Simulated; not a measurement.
# Sc on Cr(100): change of the work function, part 3 of 6

Wanted: Δφ(θ) for Sc/Cr(100), starting from the hollow site.

Plane-wave DFT, PBE, built-in PAW.

So far, work function, upper face (eV): step 2 (the clean slab) 3.70.

### 3. Adsorbate added, coverage 0.25 ML (continued)

Spin density in the ca plane at fractional y = 0.250, with atoms of Cr and Sc within 0.2 Å of it.

Ten even steps from '0' (-2.0 e/Å³) to '9' (0.1 e/Å³), each cell a mean:
```
99999999999999999999999999999999999999999999
99999998889999998899999999999999999999999999
99999987458999975689999999999999999999999999
99999985027999851489999999999999999999999999
99999987458999975689999999999999999999999999
99999998889999998899999999999999999999999999
99999999999999999999999999999999999999999999
99999999999999999999999999999999999999999999
99999999999999999999999999999999999999999999
99999998778999987889999999999999999999999999
99999985137999963489999999999999999999999999
99999985137999963489999999999999999999999999
99999998778999987889999999999999999999999999
99999999999999999999999999999999999999999999
99999999999999999999999999999999999999999999
```
Columns run along c (16.0 Å, from fractional 0.29 to 0.90 of the cell), rows up along a (5.8 Å). Atoms in or near the plane, at fractional coordinates: Cr at (0.40, 0.25), Cr at (0.51, 0.25), Cr at (0.40, 0.75), Cr at (0.51, 0.75), Sc at (0.63, 0.25).

Valence density in the ca plane at fractional y = 0.250, with atoms of Cr and Sc within 0.2 Å of it. It is the smooth field of the valence electrons, not physical close to the nuclei.

Ten steps, logarithmic in the rise over the least value, from '0' (0 e/Å³) to '9' (18 e/Å³), each cell a mean:
```
00011122222211122221111000000000000000000000
00011123442212234422110000000000000000000000
00011137875212378742110000000000000000000000
00011148996212489952110000000000000000000000
00011136875212378742110000000000000000000000
00011123442212234422110000000000000000000000
00011122222211122221111000000000000000000000
00011111111111111221111110000000000000000000
00011122322211222222111222100000000000000000
00011125663211256642112466410000000000000000
00011137985211379962113677630000000000000000
00011137985211379962113677630000000000000000
00011125663211256642112466410000000000000000
00011122222211222222111222100000000000000000
00011111111111111221111110000000000000000000
```
Columns run along c (16.0 Å, from fractional 0.29 to 0.90 of the cell), rows up along a (5.8 Å). Atoms in or near the plane, at fractional coordinates: Cr at (0.40, 0.25), Cr at (0.51, 0.25), Cr at (0.40, 0.75), Cr at (0.51, 0.75), Sc at (0.63, 0.25).

Electrostatic potential energy in the ca plane at fractional y = 0.250, with atoms of Cr and Sc within 0.2 Å of it. With pseudopotentials it is smooth inside the atoms' cores, unlike the true potential.

Ten even steps from '0' (-38 eV) to '9' (7 eV), each cell a mean:
```
99999998889999988899999999999999999999999999
99999985347899853478999999999999999999999999
99999851003798510038999999999999999999999999
99999840002798400027999999999999999999999999
99999851003898510038999999999999999999999999
99999985347899853478999999999999999999999999
99999998888999988899999999999999999999999999
99999999899999999999999988899999999999999999
99999987678999876689998766788999999999999999
99999973125899731158997411368999999999999999
99999840002798500027986100157899999999999999
99999840002798500027986100157899999999999999
99999973125899731158997411368999999999999999
99999987678999876789998766788999999999999999
99999999999999999999999988899999999999999999
```
Columns run along c (16.0 Å, from fractional 0.29 to 0.90 of the cell; values clipped at the 3rd and 97th percentile), rows up along a (5.8 Å). Atoms in or near the plane, at fractional coordinates: Cr at (0.40, 0.25), Cr at (0.51, 0.25), Cr at (0.40, 0.75), Cr at (0.51, 0.75), Sc at (0.63, 0.25).

The relaxation took 9 steps and lowered the energy by 0.94 eV; the largest force on the free atoms ends at 0.0017 eV/Å.

By hand: a sheet of dipoles makes a step −p/(ε₀A) in the electron's potential. With e/ε₀ = 180.95 V·Å, p = 0.1523 e·Å and A = 33.18 Å², that is −180.95 × (0.1523) / 33.18 = -0.831 eV, and the two vacuum levels of the run differ by -0.831 eV.

The covered face has 2.88 eV, -0.82 eV against the clean one; the bare back face has moved by +0.01 eV, a measure of how thin the slab is.

### 4. The covered slab, coverage 0.5 ML

System of this step: Sc/Cr(100). The cell holds 22 atoms: 20 Cr and 2 Sc. Its edges and angles: a = 5.760 Å, b = 5.760 Å, c = 26.225 Å, α = 90.0°, β = 90.0°, γ = 90.0°. Vacuum lies along c.

Another coverage, to see how the dipoles act on each other as their distance changes.

File input.yaml:

```yaml
crystal:
  lattice:
    - [5.76, 0.0, 0.0]
    - [0.0, 5.76, 0.0]
    - [0.0, 0.0, 26.2247068985]
  atoms:
    - { symbol: Cr, position: [0.0, 0.0, 0.3431878204], spin: 2.6 }
    - { symbol: Cr, position: [0.25, 0.25, 0.3980978716], spin: -1.53 }
    - { symbol: Cr, position: [0.0, 0.0, 0.4527630922], spin: 1.28 }
    - { symbol: Cr, position: [0.25, 0.25, 0.5092287504], spin: -1.43 }
    - { symbol: Cr, position: [0.0, 0.0, 0.560499069], spin: 2.38 }
    - { symbol: Cr, position: [0.0, 0.5, 0.3431878204], spin: 2.6 }
    - { symbol: Cr, position: [0.25, 0.75, 0.3980978716], spin: -1.53 }
    - { symbol: Cr, position: [0.0, 0.5, 0.4527630922], spin: 1.28 }
    - { symbol: Cr, position: [0.25, 0.75, 0.5092287504], spin: -1.43 }
    - { symbol: Cr, position: [0.0, 0.5, 0.560499069], spin: 2.38 }
    - { symbol: Cr, position: [0.5, 0.0, 0.3431878204], spin: 2.6 }
    - { symbol: Cr, position: [0.75, 0.25, 0.3980978716], spin: -1.53 }
    - { symbol: Cr, position: [0.5, 0.0, 0.4527630922], spin: 1.28 }
    - { symbol: Cr, position: [0.75, 0.25, 0.5092287504], spin: -1.43 }
    - { symbol: Cr, position: [0.5, 0.0, 0.560499069], spin: 2.38 }
    - { symbol: Cr, position: [0.5, 0.5, 0.3431878204], spin: 2.6 }
    - { symbol: Cr, position: [0.75, 0.75, 0.3980978716], spin: -1.53 }
    - { symbol: Cr, position: [0.5, 0.5, 0.4527630922], spin: 1.28 }
    - { symbol: Cr, position: [0.75, 0.75, 0.5092287504], spin: -1.43 }
    - { symbol: Cr, position: [0.5, 0.5, 0.560499069], spin: 2.38 }
    - { symbol: Sc, position: [0.25, 0.25, 0.6568121796] }
    - { symbol: Sc, position: [0.75, 0.75, 0.6568121796] }
magnetization:
  spin_polarized: true
kpoints:
  mp_grid: { grid: [5, 5, 1] }
hamiltonian:
  xc: pbe
scf:
  occupations: { method: fermi_dirac, width: 0.1 }
  convergence: { dr2_threshold: 1.0e-08 }
efield:
  axis: 3
  dipole_correction: true
  ramp_position: 0.97
  ramp_width: 0.06
relax:
  f_tol: 0.02
  max_steps: 60
  constraints: [{ sites: [0, 1, 5, 6, 10, 11, 15, 16] }]
output:
  bader: true
  dos: { projected: true, e_range: [-8, 4] }
  write_potential: true
  write_density: true
  volumetric_format: npy
```

The run is started by

```
$ dft run input.yaml --threads 4 --pin off --max-ram 12288MiB --backend cpu --events-out ev --progress --plain --runs-dir out
```

Numbers of over 12 decimals in the logs are rounded to 6 here.

The program printed:

```text
[...]
Crystal: 22 atoms, lattice volume = 870.073 Å³
Basis set: ecut = 420 eV, 17051 PW (Γ), exchange–correlation on 80×80×360 points (8 copies of the dense FFT grid, shifted against one another)
Bands: 204, of which v1, the nominal top of the filled ones, is band 151 counted from 1 (150 counted from 0)
Symmetry: 16 space group operations
k-points: 6 of 25
[...]
Starting moments: Σ|m| = 36.88 μB on 20 of 22 sites
[...]
SCF iter   1: F=—  HF=-71856.451134 eV  |F-HF|=—  |Δ(HF+E_count)|=         —  Δρ=5.27e-2 (↑5.27e-2 ↓5.22e-2)  dr2=2.04e2  dr2_m=9.13e-1  M=13.605 μB ∫|m|=30.240 μB  β_m=1.00  ethr=3.10e-3  p=-0.000 e·Å  D=-2.09e-7 V/Å  ΔV_dip=0.00 eV  dr2_dipole=1.64e1  V_vac-E_F(+/−)=6.00/6.00 eV  ⟨swp⟩=9.8  Hψ=12205  notcnv=0
[...]
SCF iter  23: F=-71812.698951 eV  HF=-71812.698951 eV  |F-HF|=5.30e-9  |Δ(HF+E_count)|=   3.70e-9  Δρ=2.50e-7 (↑2.50e-7 ↓1.39e-7)  dr2=4.33e-9  dr2_m=1.31e-10  M=17.583 μB ∫|m|=42.465 μB  ethr=1.96e-12  p=0.093 e·Å  D=1.93e-2 V/Å  ΔV_dip=-0.51 eV  dr2_dipole=2.05e-9  V_vac-E_F(+/−)=3.21/3.72 eV  ⟨swp⟩=7.8  Hψ=13665  notcnv=0
SCF 1 converged in 23 iterations: F = -71812.698951 eV  dr2 = 4.33e-9
[...]
relax step   1: F+E_penalty+E_count = -71812.69895085 eV  Δ(F+E_penalty+E_count) = +0.000e0 eV  max|allowed force component| = 1.524e0 eV/Å  Δτ_max = 0.0000 Å  (23 SCF iters, accepted)
[...]
SCF iter  15: F=-71813.363407 eV  HF=-71813.363407 eV  |F-HF|=2.47e-9  |Δ(HF+E_count)|=   4.10e-9  Δρ=3.37e-7 (↑3.37e-7 ↓1.79e-7)  dr2=2.55e-9  dr2_m=1.91e-10  M=16.987 μB ∫|m|=42.167 μB  ethr=1.13e-12  p=0.133 e·Å  D=2.78e-2 V/Å  ΔV_dip=-0.73 eV  dr2_dipole=2.04e-10  V_vac-E_F(+/−)=3.00/3.72 eV  ⟨swp⟩=6.8  Hψ=13346  notcnv=0
SCF 2 converged in 15 iterations: F = -71813.363407 eV  dr2 = 2.55e-9
relax step   2: F+E_penalty+E_count = -71813.36340743 eV  Δ(F+E_penalty+E_count) = -6.645e-1 eV  max|allowed force component| = 1.360e0 eV/Å  Δτ_max = 0.1949 Å  (15 SCF iters, accepted)
SCF iter   1: F=—  HF=-71813.882576 eV  |F-HF|=—  |Δ(HF+E_count)|=         —  Δρ=4.45e-3 (↑3.79e-3 ↓4.45e-3)  dr2=7.65e-1  dr2_m=8.72e-2  M=16.157 μB ∫|m|=41.476 μB  β_m=1.00  ethr=2.00e-3  p=0.133 e·Å  D=2.78e-2 V/Å  ΔV_dip=-0.73 eV  dr2_dipole=3.80e-3  V_vac-E_F(+/−)=3.02/3.75 eV  ⟨swp⟩=3.8  Hψ=5645  notcnv=0
[...]
SCF iter  15: F=-71813.880675 eV  HF=-71813.880675 eV  |F-HF|=3.39e-9  |Δ(HF+E_count)|=   1.42e-8  Δρ=3.95e-7 (↑3.68e-7 ↓3.95e-7)  dr2=5.67e-9  dr2_m=2.77e-10  M=16.307 μB ∫|m|=41.707 μB  ethr=2.58e-12  p=0.182 e·Å  D=3.78e-2 V/Å  ΔV_dip=-0.99 eV  dr2_dipole=1.19e-10  V_vac-E_F(+/−)=2.74/3.73 eV  ⟨swp⟩=6.4  Hψ=13628  notcnv=0
SCF 3 converged in 15 iterations: F = -71813.880675 eV  dr2 = 5.67e-9
[...]
relax step   3: F+E_penalty+E_count = -71813.88067457 eV  Δ(F+E_penalty+E_count) = -5.173e-1 eV  max|allowed force component| = 9.155e-1 eV/Å  Δτ_max = 0.1960 Å  (15 SCF iters, accepted)
[...]
relax step   4: F+E_penalty+E_count = -71814.12994788 eV  Δ(F+E_penalty+E_count) = -2.493e-1 eV  max|allowed force component| = 2.713e-1 eV/Å  Δτ_max = 0.1949 Å  (14 SCF iters, accepted)
[...]
relax step   5: F+E_penalty+E_count = -71814.17625977 eV  Δ(F+E_penalty+E_count) = -4.631e-2 eV  max|allowed force component| = 4.252e-1 eV/Å  Δτ_max = 0.1945 Å  (15 SCF iters, accepted)
[...]
relax step   6: F+E_penalty+E_count = -71814.21686462 eV  Δ(F+E_penalty+E_count) = -4.060e-2 eV  max|allowed force component| = 3.070e-2 eV/Å  Δτ_max = 0.0577 Å  (15 SCF iters, accepted)
SCF iter   1: F=—  HF=-71814.217715 eV  |F-HF|=—  |Δ(HF+E_count)|=         —  Δρ=2.21e-4 (↑2.21e-4 ↓2.18e-4)  dr2=8.26e-4  dr2_m=2.58e-4  M=14.750 μB ∫|m|=37.036 μB  β_m=1.00  ethr=1.14e-5  p=0.207 e·Å  D=4.31e-2 V/Å  ΔV_dip=-1.13 eV  dr2_dipole=1.05e-4  V_vac-E_F(+/−)=2.59/3.72 eV  ⟨swp⟩=2.1  Hψ=3788  notcnv=0
[...]
SCF iter  10: F=-71814.217194 eV  HF=-71814.217194 eV  |F-HF|=2.20e-9  |Δ(HF+E_count)|=   2.58e-9  Δρ=3.53e-7 (↑2.98e-7 ↓3.53e-7)  dr2=4.01e-9  dr2_m=2.43e-10  M=14.748 μB ∫|m|=37.009 μB  ethr=1.01e-12  p=0.208 e·Å  D=4.32e-2 V/Å  ΔV_dip=-1.13 eV  dr2_dipole=5.39e-11  V_vac-E_F(+/−)=2.59/3.72 eV  ⟨swp⟩=6.2  Hψ=14215  notcnv=0
SCF 7 converged in 10 iterations: F = -71814.217194 eV  dr2 = 4.01e-9
relax step   7: F+E_penalty+E_count = -71814.21719371 eV  Δ(F+E_penalty+E_count) = -3.291e-4 eV  max|allowed force component| = 1.344e-3 eV/Å  Δτ_max = 0.0049 Å  (10 SCF iters, accepted)
[...]
SCF converged after 10 iterations
Magnetization: 14.7478 μB (158.3739 up, 143.6261 down)
Absolute magnetization: 37.0090 μB (∫|ρ↑−ρ↓|, with the PAW one-centre terms)
[...]
Per-site moments (μB) at R_I (Å): [(2.594505, 1.028838), (-1.502239, 1.026980), (1.241024, 1.026980), (-1.006456, 0.996820), (1.584514, 0.996820), (2.594505, 1.028838), (-1.503563, 1.026980), (1.241024, 1.026980), (-1.072212, 1.003064), (1.584514, 0.996820), (2.594505, 1.028838), (-1.503563, 1.026980), (1.241024, 1.026980), (-1.072212, 1.003064), (1.584514, 0.996820), (2.594505, 1.028838), (-1.502239, 1.026980), (1.241024, 1.026980), (-1.006456, 0.996820), (1.584514, 0.996820), (0.267281, 1.122608), (0.267281, 1.122608)]
Free energy (F): -71814.217194 eV
[...]
Internal energy: -71813.525119 eV  (E = F + TS)
E sigma→0 (E₀):  -71813.871157 eV
Entropy (-TS):   -0.692074 eV (-31.458 meV/atom)
Fermi energy:    3.649851 eV
Dipole field:    D = 0.043152 V/Å  (p = 0.207487 e·Å, saw-weighted, corrected)
Work function:   Φ+ = 2.5899 eV   Φ− = 3.7216 eV
[...]
--- Forces (eV/Å), atoms counted from 1 ---
  atom   1  Cr     0.00000000    -0.00000000     0.37661719
  atom   2  Cr    -0.00000000    -0.00000000    -0.38158116
  atom   3  Cr     0.00000000     0.00000000    -0.00013479
  atom   4  Cr    -0.00000000     0.00000000    -0.00065458
  atom   5  Cr     0.00000000    -0.00000000    -0.00025219
  atom   6  Cr     0.00000000    -0.00000000     0.37661719
  atom   7  Cr    -0.00000000     0.00000000    -0.37260206
  atom   8  Cr    -0.00000000    -0.00000000    -0.00013479
  atom   9  Cr     0.00000000     0.00000000     0.00134433
  atom  10  Cr    -0.00000000    -0.00000000    -0.00025219
  atom  11  Cr     0.00000000     0.00000000     0.37661719
  atom  12  Cr    -0.00000000     0.00000000    -0.37260206
  atom  13  Cr    -0.00000000     0.00000000    -0.00013479
  atom  14  Cr     0.00000000     0.00000000     0.00134433
  atom  15  Cr    -0.00000000    -0.00000000    -0.00025219
  atom  16  Cr     0.00000000     0.00000000     0.37661719
  atom  17  Cr    -0.00000000    -0.00000000    -0.38158116
  atom  18  Cr     0.00000000    -0.00000000    -0.00013479
  atom  19  Cr    -0.00000000     0.00000000    -0.00065458
  atom  20  Cr     0.00000000    -0.00000000    -0.00025219
  atom  21  Sc     0.00000000     0.00000000     0.00103081
  atom  22  Sc     0.00000000     0.00000000     0.00103081
  max |Σ_I F_I| component: 4.44e-6 eV/Å
--- Band table (eV; the first three rows and the last of 12) ---
  k-point 0 ↑: bands = [... 147 lower, 3.1587, 3.1736, 3.3732, 3.5416, 3.6078, 3.6108, 3.6414, 3.6756, ... 49 higher]
  k-point 1 ↑: bands = [... 147 lower, 3.2090, 3.2391, 3.2411, 3.2829, 3.3412, 3.4633, 3.5833, 3.6107, ... 49 higher]
  k-point 2 ↑: bands = [... 147 lower, 2.9251, 2.9696, 3.0938, 3.1379, 3.1901, 3.3101, 3.3343, 3.4522, ... 49 higher]
  k-point 5 ↓: bands = [... 147 lower, 3.9374, 3.9839, 4.1614, 4.3540, 4.5525, 4.5611, 4.5944, 4.6246, ... 49 higher]
--- Relaxed structure (7 steps of the walk, 7 accepted, 0 SCFs on fresh bases) ---
  F+E_penalty+E_count = -71814.21719371 eV   max|allowed force component| = 1.344e-3 eV/Å
  atoms:
    - { symbol: Cr, position: [0.0, 0.0, 0.343188] }
    - { symbol: Cr, position: [0.250000, 0.250000, 0.3980978716] }
    - { symbol: Cr, position: [0, 0, 0.452710] }
    - { symbol: Cr, position: [0.250000, 0.250000, 0.509788] }
    - { symbol: Cr, position: [-9.767475569446573e-19, 0, 0.559395] }
    - { symbol: Cr, position: [0.0, 0.500000, 0.343188] }
    - { symbol: Cr, position: [0.250000, 0.75, 0.3980978716] }
    - { symbol: Cr, position: [0, 0.500000, 0.452710] }
    - { symbol: Cr, position: [0.250000, 0.75, 0.508724] }
    - { symbol: Cr, position: [-9.767475569446568e-19, 0.500000, 0.559395] }
    - { symbol: Cr, position: [0.500000, 0.0, 0.343188] }
    - { symbol: Cr, position: [0.75, 0.250000, 0.3980978716] }
    - { symbol: Cr, position: [0.500000, 0, 0.452710] }
    - { symbol: Cr, position: [0.75, 0.250000, 0.508724] }
    - { symbol: Cr, position: [0.500000, 0, 0.559395] }
    - { symbol: Cr, position: [0.500000, 0.500000, 0.343188] }
    - { symbol: Cr, position: [0.75, 0.75, 0.3980978716] }
    - { symbol: Cr, position: [0.500000, 0.500000, 0.452710] }
    - { symbol: Cr, position: [0.75, 0.75, 0.509788] }
    - { symbol: Cr, position: [0.500000, 0.500000, 0.559395] }
    - { symbol: Sc, position: [0.250000, 0.250000, 0.628236] }
    - { symbol: Sc, position: [0.75, 0.75, 0.628236] }
--- Bader charges: 22 sites ---
  site symbol  charge [e]  shift [e]    m [muB]
     0     Cr      0.0537     0.0002     3.0301
     1     Cr     -0.0709     0.0002    -1.6235
     2     Cr      0.0344     0.0001     1.3193
     3     Cr     -0.0527     0.0002    -1.0843
     4     Cr     -0.3807     0.0001     1.8981
     5     Cr      0.0537     0.0002     3.0301
     6     Cr     -0.0652     0.0002    -1.6249
     7     Cr      0.0344     0.0001     1.3193
     8     Cr     -0.0235     0.0000    -1.1401
     9     Cr     -0.3808     0.0001     1.8981
    10     Cr      0.0537     0.0002     3.0301
    11     Cr     -0.0652     0.0002    -1.6249
    12     Cr      0.0344     0.0001     1.3193
    13     Cr     -0.0235     0.0000    -1.1401
    14     Cr     -0.3807     0.0001     1.8981
    15     Cr      0.0537     0.0002     3.0301
    16     Cr     -0.0709     0.0002    -1.6235
    17     Cr      0.0344     0.0001     1.3193
    18     Cr     -0.0527     0.0002    -1.0843
    19     Cr     -0.3807     0.0001     1.8981
    20     Sc      0.7975     0.0003     0.3516
    21     Sc      0.7975     0.0003     0.3516
  estimated error of the sums over rays = 7.5e-4 e
```

The job ended after 11 min (4 threads of Intel Xeon Platinum 8124M at 3.00GHz (Skylake/Cascade Lake), shared host; peak memory 4.7 GiB).

The steps of the relaxation:

| step | energy less that of the first step (eV) | largest force component (eV/Å) |
| --- | --- | --- |
| 1 | 0.0000 | 1.5238 |
| 2 | -0.6645 | 1.3605 |
| 3 | -1.1817 | 0.9155 |
| 4 | -1.4310 | 0.2713 |
| 5 | -1.4773 | 0.4252 |
| 6 | -1.5179 | 0.0307 |
| 7 | -1.5182 | 0.0013 |

The run keeps the 16 symmetry operations that it works with, so distortions that break them were not tested.

The atoms that moved most (Å):

| atom | dx | dy | dz | length |
| --- | --- | --- | --- | --- |
| Sc21 | 0.000 | 0.000 | -0.749 | 0.749 |
| Sc22 | 0.000 | 0.000 | -0.749 | 0.749 |
| Cr5 | 0.000 | 0.000 | -0.029 | 0.029 |
| Cr10 | 0.000 | 0.000 | -0.029 | 0.029 |
| Cr15 | 0.000 | 0.000 | -0.029 | 0.029 |
| Cr20 | 0.000 | 0.000 | -0.029 | 0.029 |
| Cr19 | 0.000 | 0.000 | 0.015 | 0.015 |
| Cr4 | 0.000 | 0.000 | 0.015 | 0.015 |

Numbers from this step:

| Quantity | Value |
| --- | --- |
| energy at zero smearing | -71813.8712 eV |
| total moment | 14.75 μB |
| work function, upper face | 2.590 eV |
| work function, lower face | 3.722 eV |
| dipole along the normal | 0.2075 e·Å |
| step between the vacuum levels | -1.132 eV |

Running mean over 1.44 Å of the planar mean; the ramp of the sawtooth is left out. Table of electron's electrostatic potential energy less the Fermi level by z:

z (Å), electron's electrostatic potential energy less the Fermi level (eV) and a bar from the least value:
```
      3.5        3.7 ##############################
      4.0        3.7 ##############################
      4.5        3.7 ##############################
      5.0        3.7 ##############################
      5.5        3.7 ##############################
      6.0        3.7 ##############################
      6.5        3.5 ##############################
      7.0        3.1 #############################
      7.5        2.0 ##########################
      8.0       -1.4 ####################
      8.5       -5.9 ##########
      9.0       -8.9 ####
      9.5       -9.7 ##
     10.0       -9.8 ##
     10.5       -9.9 ##
     11.0       -9.9 ##
     11.5       -9.8 ##
     12.0       -9.6 ##
     12.5       -9.4 ###
     13.0       -9.6 ##
     13.5      -10.4 #
     14.0      -10.8 
     14.5      -10.1 #
     15.0       -7.7 ######
     15.5       -5.0 ############
     16.0       -4.0 ##############
     16.5       -4.1 ##############
     17.0       -2.8 ################
     17.5       -0.3 ######################
     18.0        1.4 #########################
     18.5        2.1 ###########################
     19.0        2.4 ###########################
     19.5        2.5 ############################
     20.0        2.6 ############################
     20.5        2.6 ############################
     21.0        2.6 ############################
     21.5        2.6 ############################
     22.0        2.6 ############################
     22.5        2.6 ############################
     23.0        2.6 ############################
```

The density of states has structure finer than the step of the table below, so its rows give means over 0.25 eV, whole bins alone (the curve runs from -8 to 1.98 eV). Peaks (eV: height): total -2.020: 82.2, -1.890: 67.2, 1.080: 74.7, 1.260: 85.0, 1.350: 72.1, 1.470: 69.3, 1.530: 76.6; up -2.680: 44.1, -2.290: 32.3, -2.020: 51.5, -1.890: 57.0, -1.680: 32.9, 1.020: 33.5, 1.260: 42.4; down -2.410: 45.1, 0.660: 30.7, 1.080: 47.6, 1.230: 49.6, 1.350: 51.1, 1.470: 39.5, 1.530: 50.9.

Table of density of states by energy, zero at the Fermi level; means over each step; values in states/eV a cell:

| energy (eV) | total | up | down |
| --- | --- | --- | --- |
| -7.50 | 0 | 0 | 0 |
| -7.25 | 0.0342 | 0.0334 | 8.4e-4 |
| -7.00 | 1.06 | 0.605 | 0.450 |
| -6.75 | 1.22 | 0.597 | 0.621 |
| -6.50 | 1.41 | 0.754 | 0.660 |
| -6.25 | 2.25 | 1.06 | 1.19 |
| -6.00 | 0.997 | 0.479 | 0.518 |
| -5.75 | 1.50 | 1.13 | 0.377 |
| -5.50 | 3.54 | 2.26 | 1.27 |
| -5.25 | 2.93 | 0.921 | 2.01 |
| -5.00 | 3.74 | 2.89 | 0.852 |
| -4.75 | 3.11 | 0.909 | 2.21 |
| -4.50 | 4.95 | 3.83 | 1.11 |
| -4.25 | 7.50 | 3.08 | 4.42 |
| -4.00 | 8.52 | 5.86 | 2.66 |
| -3.75 | 16.7 | 8.03 | 8.66 |
| -3.50 | 21.8 | 11.4 | 10.3 |
| -3.25 | 25.2 | 15.1 | 10.0 |
| -3.00 | 27.1 | 13.7 | 13.4 |
| -2.75 | 29.5 | 12.2 | 17.3 |
| -2.50 | 29.6 | 16.1 | 13.4 |
| -2.25 | 28.8 | 16.8 | 12.0 |
| -2.00 | 46.7 | 32.1 | 14.6 |
| -1.75 | 38.7 | 20.4 | 18.3 |
| -1.50 | 33.4 | 14.4 | 19.0 |
| -1.25 | 39.3 | 21.0 | 18.3 |
| -1.00 | 37.9 | 20.8 | 17.1 |
| -0.75 | 36.0 | 23.3 | 12.7 |
| -0.50 | 25.9 | 15.4 | 10.5 |
| -0.25 | 16.5 | 10.9 | 5.53 |
| 0.00 | 20.6 | 11.9 | 8.76 |
| 0.25 | 19.1 | 5.53 | 13.6 |
| 0.50 | 18.4 | 9.33 | 9.11 |
| 0.75 | 26.0 | 10.5 | 15.4 |
| 1.00 | 48.5 | 23.5 | 25.0 |
| 1.25 | 66.3 | 30.6 | 35.7 |
| 1.50 | 47.3 | 20.5 | 26.8 |
| 1.75 | 40.8 | 20.1 | 20.7 |

[end of part 3 of 6]

[Logs are printed without paths, hosts, clocks, repeated set-up lines and the standing remarks that a program may print on its own settings, such as how far it seeks lower states.]

[Hosts, paths, dates, database ids (printed as entryN), source tags and the programs' standing remarks are cut or masked in the printed files.]

[Maps of the electrostatic potential energy from the program leave out the sawtooth potential of an applied field or a dipole correction, so their vacuum need not be flat; planar profiles and work functions include it.]

[The density of states shown here was stored with 400 of the rows of the run's finer table, so its peaks can read low, often by over a quarter, or be missed, and its means over a window can be off by a tenth or more.]
